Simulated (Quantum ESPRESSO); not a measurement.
**TiAu: parallel and opposed starts**

Aim: find out which collinear order of TiAu costs least.

Method: LDA; plane waves with GBRV 1.5 LDA potentials, no spin-orbit coupling, in Quantum ESPRESSO 7.5.

## 1. The structure

It takes space group Pmma (No. 51, orthorhombic). The conventional cell has a = 4.615 Å, b = 2.955 Å, c = 4.948 Å, α = 90.00°, β = 90.00°, γ = 90.00°. Nearest to Ti lie 8 Au at 2.83 to 2.90 Å and 4 Ti at 2.91 to 2.96 Å. Au has 8 Ti at 2.83 to 2.90 Å and 4 Au at 2.89 to 2.96 Å nearest. Farther neighbours are not listed.

The cell comes from Materials Project 2023-11-01, a database of computed structures, and need not be the stable phase.

## 2. Start 1: ferro ++

The signs are those of the starting moments on the seeded atoms, the atoms that are given a moment.

File pw.in:

```
&CONTROL
  calculation = 'scf'
  prefix = 'pwscf'
  outdir = './tmp'
  pseudo_dir = './pseudo'
  disk_io = 'nowf'
/
&SYSTEM
  ibrav = 0
  celldm(1) = 8
  nat = 4
  ntyp = 2
  ecutwfc = 40
  ecutrho = 280
  nbnd = 33
  occupations = 'smearing'
  smearing = 'fd'
  degauss = 0.00734986
  nspin = 2
  starting_magnetization(1) = 0.0833
  starting_magnetization(2) = 0
/
&ELECTRONS
  conv_thr = 8d-09
  electron_maxstep = 150
  mixing_beta = 0.3
/
ATOMIC_SPECIES
Ti     47.8670 ti_lda_v1.4.uspp.F.UPF
Au    196.9666 au_lda_v1.uspp.F.UPF
CELL_PARAMETERS alat
   1.0901526168627    0.0000000000000    0.0000000000000
   0.0000000000000    0.6980635076285    0.0000000000000
   0.0000000000000    0.0000000000000    1.1686805710032
ATOMIC_POSITIONS crystal
Ti      0.2500000000    0.0000000000    0.8201905100
Ti      0.7500000000    0.0000000000    0.1798094900
Au      0.2500000000    0.5000000000    0.3241104800
Au      0.7500000000    0.5000000000    0.6758895200
K_POINTS automatic
8 8 8 0 0 0
```

Started as:

```
$ OMP_NUM_THREADS=1 mpirun -n 4 pw.x -nk 4 -in pw.in > pw.out
```

What it wrote:

```text
Program PWSCF v.7.5 starts

     Message from routine setup:
     using ibrav=0 with symmetry is DISCOURAGED, use correct ibrav instead

     K-points division:     npool     =       4
     Subspace diagonalization in iterative solution of the eigenvalue problem:

     G-vector sticks info
     --------------------
     sticks:   dense  smooth     PW     G-vecs:    dense   smooth      PW
     Sum        1083     621    191                35975    15553    2731

     Using Slab Decomposition

     bravais-lattice index     =            0
     lattice parameter (alat)  =       8.0000  a.u.
     unit-cell volume          =     455.3528 (a.u.)^3
     number of atoms/cell      =            4
     number of atomic types    =            2
     number of electrons       =        46.00
     number of Kohn-Sham states=           33
     kinetic-energy cutoff     =      40.0000  Ry
     charge density cutoff     =     280.0000  Ry
     scf convergence threshold =      8.0E-09
     mixing beta               =       0.3000
     number of iterations used =            8  plain     mixing
     Exchange-correlation= SLA  PZ   NOGX NOGC
                           (   1   1   0   0   0   0   0)

     celldm(1)=   8.000000  celldm(2)=   0.000000  celldm(3)=   0.000000
     celldm(4)=   0.000000  celldm(5)=   0.000000  celldm(6)=   0.000000

     crystal axes: (cart. coord. in units of alat)
               a(1) = (   1.090153   0.000000   0.000000 )
               a(2) = (   0.000000   0.698064   0.000000 )
               a(3) = (   0.000000   0.000000   1.168681 )

     reciprocal axes: (cart. coord. in units 2 pi/alat)
               b(1) = (  0.917303  0.000000  0.000000 )
               b(2) = (  0.000000  1.432534  0.000000 )
               b(3) = (  0.000000  0.000000  0.855666 )

     PseudoPot. # 1 for Ti read from file:
     ti_lda_v1.4.uspp.F.UPF
     Pseudo is Ultrasoft + core correction, Zval = 12.0
     Generated by new atomic code, or converted to UPF format
     Using radial grid of  851 points,  6 beta functions with:
                l(1) =   0
                l(2) =   0
                l(3) =   1
                l(4) =   1
                l(5) =   2
                l(6) =   2
     Q(r) pseudized with  6 coefficients,  rinner =    1.000   1.000   1.000
                                                       1.000   1.000

     PseudoPot. # 2 for Au read from file:
     au_lda_v1.uspp.F.UPF
     Pseudo is Ultrasoft + core correction, Zval = 11.0
     Generated by new atomic code, or converted to UPF format
     Using radial grid of  985 points,  7 beta functions with:
                l(1) =   0
                l(2) =   0
                l(3) =   1
                l(4) =   1
                l(5) =   2
                l(6) =   2
                l(7) =   3
     Q(r) pseudized with  6 coefficients,  rinner =    1.900   1.900   1.900
                                                       1.900   1.900   1.900
                                                       1.900

     atomic species   valence    mass     pseudopotential
     Ti               12.00    47.86700     Ti( 1.00)
     Au               11.00   196.96660     Au( 1.00)

     Starting magnetic structure
     atomic species   magnetization
     Ti              0.083
     Au              0.000

      8 Sym. Ops., with inversion, found ( 4 have fractional translation)

   Cartesian axes

     site n.     atom                  positions (alat units)
         1        Ti     tau(   1) = (   0.2725382   0.0000000   0.9585407  )
         2        Ti     tau(   2) = (   0.8176145   0.0000000   0.2101399  )
         3        Au     tau(   3) = (   0.2725382   0.3490318   0.3787816  )
         4        Au     tau(   4) = (   0.8176145   0.3490318   0.7898990  )

     number of k points=   125  Fermi-Dirac smearing, width (Ry)=  0.0073

     Number of k-points >= 100: set verbosity='high' to print them.

     Dense  grid:    35975 G-vectors     FFT dimensions: (  48,  30,  50)

     Smooth grid:    15553 G-vectors     FFT dimensions: (  36,  24,  40)

     Check: negative core charge=   -0.000003
     Generating pointlists ...
     new r_m :   0.2759 (alat units)  2.2072 (a.u.) for type    1
     new r_m :   0.2759 (alat units)  2.2072 (a.u.) for type    2

     Initial potential from superposition of free atoms

     starting charge      43.9997, renormalised to      46.0000

     negative rho (up, down):  1.316E-03 1.113E-03
     Starting wfcs are   38 randomized atomic wfcs

     Self-consistent Calculation

     iteration #  1     ecut=    40.00 Ry     beta= 0.30
     Davidson diagonalization with overlap
     ethr =  1.00E-02,  avg # of iterations =  2.6

     negative rho (up, down):  6.977E-04 7.442E-04

     total energy              =    -461.99433195 Ry
     estimated scf accuracy    <      16.67896858 Ry

     total magnetization       =     0.69 Bohr mag/cell
     absolute magnetization    =     1.22 Bohr mag/cell

     iteration #  2     ecut=    40.00 Ry     beta= 0.30
     Davidson diagonalization with overlap
     ethr =  1.00E-02,  avg # of iterations =  3.5

     negative rho (up, down):  8.641E-04 9.053E-04

     total energy              =    -468.39267917 Ry
     estimated scf accuracy    <       9.47958093 Ry

     total magnetization       =     0.15 Bohr mag/cell
     absolute magnetization    =     0.16 Bohr mag/cell

     iteration #  3     ecut=    40.00 Ry     beta= 0.30
     Davidson diagonalization with overlap
     ethr =  1.00E-02,  avg # of iterations =  1.9

     negative rho (up, down):  9.959E-04 1.104E-03

     total energy              =    -467.82373265 Ry
     estimated scf accuracy    <       2.30642721 Ry

     total magnetization       =     0.53 Bohr mag/cell
     absolute magnetization    =     0.55 Bohr mag/cell

     [... further iterations left out ...]

     iteration # 18     ecut=    40.00 Ry     beta= 0.30
     Davidson diagonalization with overlap
     ethr =  2.89E-09,  avg # of iterations =  3.1

     negative rho (up, down):  8.274E-04 8.474E-04

     total energy              =    -468.44099141 Ry
     estimated scf accuracy    <       0.00000035 Ry

     total magnetization       =     0.14 Bohr mag/cell
     absolute magnetization    =     0.14 Bohr mag/cell

     iteration # 19     ecut=    40.00 Ry     beta= 0.30
     Davidson diagonalization with overlap
     ethr =  7.59E-10,  avg # of iterations =  4.8

     negative rho (up, down):  8.335E-04 8.416E-04

     total energy              =    -468.44106546 Ry
     estimated scf accuracy    <       0.00000046 Ry

     total magnetization       =     0.04 Bohr mag/cell
     absolute magnetization    =     0.04 Bohr mag/cell

     iteration # 20     ecut=    40.00 Ry     beta= 0.30
     Davidson diagonalization with overlap
     ethr =  7.59E-10,  avg # of iterations =  3.1

     negative rho (up, down):  8.371E-04 8.382E-04

     total energy              =    -468.44106867 Ry
     estimated scf accuracy    <       0.00000001 Ry

     total magnetization       =     0.02 Bohr mag/cell
     absolute magnetization    =     0.02 Bohr mag/cell

     iteration # 21     ecut=    40.00 Ry     beta= 0.30
     Davidson diagonalization with overlap
     ethr =  2.67E-11,  avg # of iterations =  4.6

     negative rho (up, down):  8.369E-04 8.383E-04

     Magnetic moment per site  (integrated on atomic sphere of radius R)
     atom   1 (R=0.276)  charge= 10.3655  magn=  0.0012
     atom   2 (R=0.276)  charge= 10.3655  magn=  0.0012
     atom   3 (R=0.276)  charge=  9.3092  magn=  0.0001
     atom   4 (R=0.276)  charge=  9.3092  magn=  0.0001

     End of self-consistent calculation

     Number of k-points >= 100: set verbosity='high' to print the bands.

     the Fermi energy is    14.7919 ev

!    total energy              =    -468.44107046 Ry
     estimated scf accuracy    <          3.8E-09 Ry
     smearing contrib. (-TS)   =      -0.01367996 Ry
     internal energy E=F+TS    =    -468.42739050 Ry

     The total energy is F=E-TS. E is the sum of the following terms:
     one-electron contribution =     -57.11814204 Ry
     hartree contribution      =      64.00907541 Ry
     xc contribution           =    -159.79887501 Ry
     ewald contribution        =    -315.51944886 Ry

     total magnetization       =     0.00 Bohr mag/cell
     absolute magnetization    =     0.00 Bohr mag/cell

     convergence has been achieved in  21 iterations

=------------------------------------------------------------------------------=
   JOB DONE.
=------------------------------------------------------------------------------=
```

Run time: 2 min. Hardware: 4 MPI ranks of Arm Neoverse V2, shared host; peak memory 0.64 GiB; 8.1 min of CPU time.

Spin moment in the atom's sphere by atom:

```tsv
atom	spin moment in the atom's sphere (μB)
Ti1	0.0012
Ti2	0.0012
Au3	0.0001
Au4	0.0001
```

Numbers from this step:

* smearing term TS: 0.1861 eV
* magnetization: 0 μB
* absolute magnetization: 0 μB
* final state: non-magnetic

## 3. Start 2: antiferro +−

pw.in: that of step 2 with these lines changed.

```diff
@@ -11,6 +11,6 @@
   nat = 4
-  ntyp = 2
+  ntyp = 3
   ecutwfc = 40
   ecutrho = 280
-  nbnd = 33
+  nbnd = 32
   occupations = 'smearing'
@@ -20,3 +20,4 @@
   starting_magnetization(1) = 0.0833
-  starting_magnetization(2) = 0
+  starting_magnetization(2) = -0.0833
+  starting_magnetization(3) = 0
 /
@@ -28,3 +29,4 @@
 ATOMIC_SPECIES
-Ti     47.8670 ti_lda_v1.4.uspp.F.UPF
+Ti1    47.8670 ti_lda_v1.4.uspp.F.UPF
+Ti2    47.8670 ti_lda_v1.4.uspp.F.UPF
 Au    196.9666 au_lda_v1.uspp.F.UPF
@@ -35,4 +37,4 @@
 ATOMIC_POSITIONS crystal
-Ti      0.2500000000    0.0000000000    0.8201905100
-Ti      0.7500000000    0.0000000000    0.1798094900
+Ti1     0.2500000000    0.0000000000    0.8201905100
+Ti2     0.7500000000    0.0000000000    0.1798094900
 Au      0.2500000000    0.5000000000    0.3241104800
```

What it wrote:

```text
[banner, memory and clock lines left out]
Program PWSCF v.7.5 starts

     Message from routine setup:
     using ibrav=0 with symmetry is DISCOURAGED, use correct ibrav instead

     bravais-lattice index     =            0
     lattice parameter (alat)  =       8.0000  a.u.
     unit-cell volume          =     455.3528 (a.u.)^3
     number of atoms/cell      =            4
     number of atomic types    =            3
     number of electrons       =        46.00
     number of Kohn-Sham states=           32
     kinetic-energy cutoff     =      40.0000  Ry
     charge density cutoff     =     280.0000  Ry
     scf convergence threshold =      8.0E-09
     mixing beta               =       0.3000
     number of iterations used =            8  plain     mixing
     Exchange-correlation= SLA  PZ   NOGX NOGC
                           (   1   1   0   0   0   0   0)

     celldm(1)=   8.000000  celldm(2)=   0.000000  celldm(3)=   0.000000
     celldm(4)=   0.000000  celldm(5)=   0.000000  celldm(6)=   0.000000

     crystal axes: (cart. coord. in units of alat)
               a(1) = (   1.090153   0.000000   0.000000 )
               a(2) = (   0.000000   0.698064   0.000000 )
               a(3) = (   0.000000   0.000000   1.168681 )

     reciprocal axes: (cart. coord. in units 2 pi/alat)
               b(1) = (  0.917303  0.000000  0.000000 )
               b(2) = (  0.000000  1.432534  0.000000 )
               b(3) = (  0.000000  0.000000  0.855666 )

     PseudoPot. # 1 for Ti read from file:
     ti_lda_v1.4.uspp.F.UPF
     Pseudo is Ultrasoft + core correction, Zval = 12.0

     PseudoPot. # 2 for Ti read from file:
     ti_lda_v1.4.uspp.F.UPF
     Pseudo is Ultrasoft + core correction, Zval = 12.0

     PseudoPot. # 3 for Au read from file:
     au_lda_v1.uspp.F.UPF
     Pseudo is Ultrasoft + core correction, Zval = 11.0

     atomic species   valence    mass     pseudopotential
     Ti1              12.00    47.86700     Ti( 1.00)
     Ti2              12.00    47.86700     Ti( 1.00)
     Au               11.00   196.96660     Au( 1.00)

     Starting magnetic structure
     atomic species   magnetization
     Ti1             0.083
     Ti2            -0.083
     Au              0.000

      4 Sym. Ops. (no inversion) found ( 2 have fractional translation)

   Cartesian axes

     site n.     atom                  positions (alat units)
         1        Ti1    tau(   1) = (   0.2725382   0.0000000   0.9585407  )
         2        Ti2    tau(   2) = (   0.8176145   0.0000000   0.2101399  )
         3        Au     tau(   3) = (   0.2725382   0.3490318   0.3787816  )
         4        Au     tau(   4) = (   0.8176145   0.3490318   0.7898990  )

     number of k points=   125  Fermi-Dirac smearing, width (Ry)=  0.0073

     Number of k-points >= 100: set verbosity='high' to print them.

     Dense  grid:    35975 G-vectors     FFT dimensions: (  48,  30,  50)

     Smooth grid:    15553 G-vectors     FFT dimensions: (  36,  24,  40)

     Check: negative core charge=   -0.000003
     Generating pointlists ...
     new r_m :   0.2759 (alat units)  2.2072 (a.u.) for type    1
     new r_m :   0.2759 (alat units)  2.2072 (a.u.) for type    2
     new r_m :   0.2759 (alat units)  2.2072 (a.u.) for type    3

     Initial potential from superposition of free atoms

     starting charge      43.9997, renormalised to      46.0000

     negative rho (up, down):  1.215E-03 1.215E-03
     Starting wfcs are   38 randomized atomic wfcs

     Self-consistent Calculation

     iteration #  1     ecut=    40.00 Ry     beta= 0.30
     Davidson diagonalization with overlap
     ethr =  1.00E-02,  avg # of iterations =  2.2

     negative rho (up, down):  7.177E-04 7.178E-04

     total energy              =    -462.02583393 Ry
     estimated scf accuracy    <      16.60766068 Ry

     total magnetization       =    -0.00 Bohr mag/cell
     absolute magnetization    =     1.32 Bohr mag/cell

     iteration #  2     ecut=    40.00 Ry     beta= 0.30
     Davidson diagonalization with overlap
     ethr =  1.00E-02,  avg # of iterations =  3.8

     negative rho (up, down):  8.820E-04 8.820E-04

     total energy              =    -468.38589966 Ry
     estimated scf accuracy    <       9.48404431 Ry

     total magnetization       =    -0.00 Bohr mag/cell
     absolute magnetization    =     0.13 Bohr mag/cell

     [... further iterations left out ...]

     iteration # 19     ecut=    40.00 Ry     beta= 0.30
     Davidson diagonalization with overlap
     ethr =  2.61E-10,  avg # of iterations =  1.2

     negative rho (up, down):  8.375E-04 8.377E-04

     total energy              =    -468.44107044 Ry
     estimated scf accuracy    <       0.00000013 Ry

     total magnetization       =     0.00 Bohr mag/cell
     absolute magnetization    =     0.00 Bohr mag/cell

     iteration # 20     ecut=    40.00 Ry     beta= 0.30
     Davidson diagonalization with overlap
     ethr =  2.61E-10,  avg # of iterations =  1.0

     negative rho (up, down):  8.376E-04 8.377E-04

     Magnetic moment per site  (integrated on atomic sphere of radius R)
     atom   1 (R=0.276)  charge= 10.3655  magn= -0.0001
     atom   2 (R=0.276)  charge= 10.3655  magn=  0.0004
     atom   3 (R=0.276)  charge=  9.3092  magn=  0.0000
     atom   4 (R=0.276)  charge=  9.3092  magn=  0.0000

     End of self-consistent calculation

     Number of k-points >= 100: set verbosity='high' to print the bands.

     the Fermi energy is    14.7919 ev

!    total energy              =    -468.44107046 Ry
     estimated scf accuracy    <          6.2E-09 Ry
     smearing contrib. (-TS)   =      -0.01367976 Ry
     internal energy E=F+TS    =    -468.42739070 Ry

     The total energy is F=E-TS. E is the sum of the following terms:
     one-electron contribution =     -57.11800896 Ry
     hartree contribution      =      64.00891311 Ry
     xc contribution           =    -159.79884599 Ry
     ewald contribution        =    -315.51944886 Ry

     total magnetization       =     0.00 Bohr mag/cell
     absolute magnetization    =     0.00 Bohr mag/cell

     convergence has been achieved in  20 iterations
```

The job ended after 99 s (4 MPI ranks; peak memory 0.82 GiB).

Spin moment in the atom's sphere by atom:

```tsv
atom	spin moment in the atom's sphere (μB)
Ti1	-0.0001
Ti2	0.0004
Au3	0.0000
Au4	0.0000
```

This step gave:

| Item | Value |
| --- | --- |
| smearing term TS | 0.1861 eV |
| magnetization | 0 μB |
| absolute magnetization | 0 μB |
| final state | non-magnetic |

(Continued in part 2 of 2.)

[Logs and program files are shortened in this print: banners, set-up blocks, solver, clock and traceback lines can be left out without a mark of their own.]

[Logs are printed without paths, hosts, clocks, repeated set-up lines and the standing remarks that a program may print on its own settings, such as how far it seeks lower states.]

[Hosts, paths, dates, database ids (printed as entryN), source tags and the programs' standing remarks are cut or masked in the printed files.]

[Where a cell is said to come from a database of computed structures, the database is the Materials Project.]
